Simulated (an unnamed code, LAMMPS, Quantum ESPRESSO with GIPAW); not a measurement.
# What 91Zr and 17O NMR sees in a model amorphous zirconia

The model is an amorphous zirconia of 36 atoms, Zr12O24, relaxed by DFT.

| atom | surroundings | further | mean bond (Å) | bridge angle (°) |
| --- | --- | --- | --- | --- |
| Zr1 | Zr[5] | next 9 Zr (an anion bridges three) | 2.074 | 171 |
| Zr2 | Zr[7] | next 10 Zr (an anion bridges three) (a shared edge) | 2.180 | - |
| Zr3 | Zr[6] | next 10 Zr (an anion bridges three) (a shared edge) | 2.117 | 174 |
| Zr4 | Zr[6] | next 10 Zr (an anion bridges three) (a shared edge) | 2.122 | 171 |
| Zr5 | Zr[6] | next 10 Zr (an anion bridges three) (a shared edge) | 2.120 | - |
| Zr6 | Zr[6] | next 10 Zr (an anion bridges three) (a shared edge) | 2.131 | 176 |
| Zr7 | Zr[6] | next 9 Zr (an anion bridges three) (a shared edge) | 2.121 | - |
| Zr8 | Zr[7] | next 10 Zr (an anion bridges three) (a shared edge) | 2.199 | - |
| Zr9 | Zr[6] | next 10 Zr (an anion bridges three) (a shared edge) | 2.141 | 174 |
| Zr10 | Zr[7] | next 10 Zr (an anion bridges three) (a shared edge) | 2.182 | - |
| Zr11 | Zr[6] | next 10 Zr (an anion bridges three) (a shared edge) | 2.182 | 176 |
| Zr12 | Zr[6] | next 10 Zr (an anion bridges three) (a shared edge) | 2.129 | - |
| O13 | O on 4 (ZrZrZrZr) | - | 2.223 | - |
| O14 | O on 3 (ZrZrZr) | - | 2.086 | - |
| O15 | bridging Zr-O-Zr | - | 1.980 | 176 |
| O16 | O on 3 (ZrZrZr) | - | 2.099 | - |
| O17 | O on 3 (ZrZrZr) | - | 2.217 | - |
| O18 | bridging Zr-O-Zr | - | 1.979 | 171 |
| O19 | O on 3 (ZrZrZr) | - | 2.111 | - |
| O20 | O on 3 (ZrZrZr) | - | 2.122 | - |
| O21 | O on 4 (ZrZrZrZr) | - | 2.267 | - |
| O22 | O on 3 (ZrZrZr) | - | 2.113 | - |
| O23 | O on 3 (ZrZrZr) | - | 2.160 | - |
| O24 | O on 3 (ZrZrZr) | - | 2.064 | - |
| O25 | O on 4 (ZrZrZrZr) | - | 2.253 | - |
| O26 | O on 3 (ZrZrZr) | - | 2.117 | - |
| O27 | O on 3 (ZrZrZr) | - | 2.094 | - |
| O28 | O on 3 (ZrZrZr) | - | 2.136 | - |
| O29 | O on 3 (ZrZrZr) | - | 2.168 | - |
| O30 | O on 4 (ZrZrZrZr) | - | 2.224 | - |
| O31 | bridging Zr-O-Zr | - | 1.978 | 174 |
| O32 | O on 3 (ZrZrZr) | - | 2.120 | - |
| O33 | O on 4 (ZrZrZrZr) | - | 2.230 | - |
| O34 | O on 3 (ZrZrZr) | - | 2.119 | - |
| O35 | O on 3 (ZrZrZr) | - | 2.150 | - |
| O36 | O on 3 (ZrZrZr) | - | 2.132 | - |

Estimate the calculated NMR parameters of the sites listed (PBE; shieldings by GIPAW, field gradients by a separate PAW run).

σ_iso holds no macroscopic shape term. C_Q is for 91Zr and 17O.

| atom | σ_iso (ppm) | span (ppm) | C_Q (MHz) | η_Q |
| --- | --- | --- | --- | --- |
| Zr1 | 1447 | 488 | -63.8 | 0.53 |
| Zr2 | 1664 | 579 | -39.7 | 0.91 |
| Zr3 | 1612 | 201 | -28.1 | 0.47 |
| Zr4 | 1638 | 178 | -31.5 | 0.62 |
| Zr5 | 1531 | 521 | 33.0 | 0.95 |
| Zr6 | 1622 | 139 | -17.89 | 0.84 |
| Zr7 | 1485 | 772 | -45.3 | 0.28 |
| Zr8 | 1674 | 720 | 38.6 | 0.63 |
| Zr9 | 1615 | 246 | -38.6 | 0.72 |
| Zr10 | 1644 | 626 | 31.9 | 0.42 |
| Zr11 | 1566 | 373 | 62.7 | 0.43 |
| Zr12 | 1505 | 221 | -67.8 | 0.44 |
| O13 | -124.4 | 174.9 | -1.24 | 0.05 |
| O14 | -182.6 | 88.3 | 1.22 | 0.81 |
| O15 | -323.5 | 851.4 | 1.46 | 0.79 |
| O16 | -182.0 | 239.9 | 0.71 | 0.79 |
| O17 | -233.4 | 533.7 | 2.59 | 0.99 |
| O18 | -316.6 | 781.4 | 1.56 | 0.88 |
| O19 | -190.9 | 228.6 | 1.25 | 0.53 |
| O20 | -225.8 | 140.0 | 1.16 | 0.82 |
| O21 | -119.9 | 225.1 | 0.99 | 0.16 |
| O22 | -214.0 | 354.7 | 1.81 | 0.55 |
| O23 | -233.4 | 352.3 | 2.23 | 0.59 |
| O24 | -234.0 | 61.3 | 0.72 | 0.48 |
| O25 | -132.1 | 227.0 | -1.80 | 0.65 |
| O26 | -214.8 | 246.3 | 1.63 | 0.82 |
| O27 | -222.0 | 363.7 | 1.47 | 0.86 |
| O28 | -210.1 | 186.0 | -1.18 | 0.95 |
| O29 | -239.4 | 333.9 | -2.99 | 0.93 |
| O30 | -118.8 | 146.5 | -1.00 | 0.86 |
| O31 | -320.3 | 835.7 | 1.53 | 0.97 |
| O32 | -228.8 | 329.2 | 1.89 | 0.54 |
| O33 | -119.7 | 189.9 | 1.26 | 0.84 |
| O34 | -233.4 | 332.3 | 2.17 | 0.20 |
| O35 | -192.2 | 144.2 | 1.15 | 0.49 |
| O36 | -209.5 | 114.3 | -1.70 | 0.10 |

The shares of structural units belong to this one small cell, cooled at 20 K/ps, and are not those of a real glass. In tests on four oxide crystals this set-up gave field gradients 4 to 9 % above those of a second PAW code at oxygen, and 6 % below at Al in corundum. Semilocal functionals place the empty d states of Zr too low, which deshields neighbouring O and F too much. The k mesh (2×2×2, shifted) is coarse and was not converged for this cell.

Wall times in the study that this comes from, which may hold more runs than are used here (PBE, ZrO2, 36 atoms, k-mesh 2×2×2), on shared hosts:

| program | run | cutoff | hardware | wall time |
| --- | --- | --- | --- | --- |
| unnamed code | SCF and fields at the nuclei | 420 eV | 4 threads of Intel Xeon Platinum 8259CL at 2.50GHz (Skylake/Cascade Lake) | 24 s |

Each time is that of one step. Some steps read the files of earlier runs, which need not all be listed here.

[Hosts, paths, dates, database ids (printed as entryN), source tags and the programs' standing remarks are cut or masked in the printed files.]

[Where a shifted k mesh is named, it is that of the shielding runs; field gradients and relaxations by the unnamed code can have run on the unshifted mesh.]

[This study's Quantum ESPRESSO runs used a patched development version (8.0dev).]
